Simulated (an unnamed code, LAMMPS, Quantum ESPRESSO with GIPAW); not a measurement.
# Reading the 27Al spectrum of a model aluminosilicate glass

The model is an aluminosilicate glass of 35 atoms, Si4Al6Ca4O21, relaxed by DFT. Its 27Al parameters were calculated by GIPAW (PBE, shifts against aqueous Al3+), field gradients by PAW.

Simulated spectrum: 27Al fast MAS, 9.4 T (104.4 MHz), central transition to second order, lines broadened by 6 ppm; rigid lattice, with dipolar and J couplings and satellite transitions left out.

| δ (ppm) | intensity |
| --- | --- |
| 112 | 0.00 |
| 103 | 0.00 |
| 94 | 0.00 |
| 85 | 0.01 |
| 76 | 0.22 |
| 67 | 0.51 |
| 58 | 0.68 |
| 49 | 0.63 |
| 40 | 0.77 |
| 31 | 0.87 |
| 23 | 1.00 |
| 22 | 1.00 |
| 13 | 0.76 |
| 4 | 0.66 |
| -5 | 0.73 |
| -15 | 0.87 |
| -18 | 0.89 |
| -24 | 0.80 |
| -33 | 0.56 |
| -42 | 0.50 |
| -51 | 0.33 |
| -60 | 0.31 |
| -69 | 0.31 |
| -78 | 0.36 |
| -87 | 0.24 |
| -96 | 0.13 |
| -105 | 0.10 |
| -114 | 0.04 |
| -123 | 0.02 |
| -133 | 0.01 |
| -142 | 0.01 |
| -151 | 0.01 |
| -160 | 0.01 |
| -169 | 0.01 |
| -178 | 0.00 |
| -187 | 0.00 |
| -196 | 0.00 |
| -204 | 0.00 |

Well-separated maxima, weaker and overlapping ones left out (ppm: height): 58: 0.68, 23: 1.00, -18: 0.89, -78: 0.36.

| line | δ_iso (ppm) | span on the shift scale (ppm) | \|C_Q\| (MHz) | η_Q |
| --- | --- | --- | --- | --- |
| 1 | 81.7 | 63.3 | 7.38 | 0.46 |
| 2 | 76.1 | 88.5 | 11.22 | 0.90 |
| 3 | 74.3 | 84.7 | 10.90 | 0.89 |
| 4 | 71.0 | 64.4 | 8.22 | 0.83 |
| 5 | 61.0 | 108.5 | 12.95 | 0.10 |
| 6 | 35.3 | 48.1 | 9.86 | 0.65 |

Q: Sort the Al atoms by their surroundings.

In the model: Al[4]: lines 1, 2, 3, 4, 5; Al[5]: line 6. The classes stand apart in shift or in quadrupolar coupling.

| atom | surroundings | further | mean bond (Å) | bridge angle (°) | δ_iso (ppm) |
| --- | --- | --- | --- | --- | --- |
| Al5 | Al[4] | next 3 Al, 1 Si | 1.787 | 128 | 81.7 |
| Al10 | Al[4] | next 3 Al, 1 Si (an anion bridges three) | 1.791 | 122 | 76.1 |
| Al8 | Al[4] | next 2 Al, 2 Si (an anion bridges three) (a shared edge) | 1.761 | 127 | 74.3 |
| Al6 | Al[4] | next 1 Al, 3 Si | 1.750 | 136 | 71.0 |
| Al7 | Al[4] | next 1 Al, 3 Si (an anion bridges three) | 1.816 | 136 | 61.0 |
| Al9 | Al[5] | next 2 Al, 3 Si (an anion bridges three) (a shared edge) | 1.900 | 122 | 35.3 |

Higher coordination shields Al: the mean shift drops by 37 ppm for each further neighbour, judged on single atoms in some classes. The shares of structural units belong to this one small cell, cooled at 100 K/ps, and are not those of a real glass; strain and the lack of motion tend to raise C_Q of tetrahedral and modifier sites. Non-bridging oxygen on aluminium is rare in real glasses unless modifiers are in large excess, and a fast quench makes more of it. The cell's shape was held, which leaves principal stresses that differ by up to 6.9 GPa. In tests on four oxide crystals this set-up gave field gradients 4 to 9 % above those of a second PAW code at oxygen, and 6 % below at Al in corundum. The response used a single k-point, (¼, ¼, ¼). In tests on three oxide cells of about 25 atoms that left errors of 1 to 3.5 ppm on Si and Al, under 1 ppm on B, Li and H and 5 to 12 ppm on O (r.m.s., against a shifted 2×2×2 mesh); other nuclei were not tested. Spans missed by up to 10 ppm on Si and Al and by tens of ppm on O, so none are given for anions. The reference line of 27Al has a scatter of 4.1 ppm.

Wall times in the study that this comes from, which may hold more runs than are used here (Ca4Al6Si4O21, 35 atoms), on shared hosts:

| program | run | level | k-mesh | cutoff | hardware | wall time |
| --- | --- | --- | --- | --- | --- | --- |
| unnamed code | cell relaxation | PBE | 1×1×1 | 420 eV | 4 threads of Arm Neoverse V1 | 19 s |
| unnamed code | SCF and fields at the nuclei | PBE | 2×2×2 | 420 eV | 2 threads of Intel Xeon at 2.30GHz | 19 s |

Each time is that of one step. Some steps read the files of earlier runs, which need not all be listed here.

[Hosts, paths, dates, database ids (printed as entryN), source tags and the programs' standing remarks are cut or masked in the printed files.]

[Where a shifted k mesh is named, it is that of the shielding runs; field gradients and relaxations by the unnamed code can have run on the unshifted mesh.]

[This study's Quantum ESPRESSO runs used a patched development version (8.0dev).]
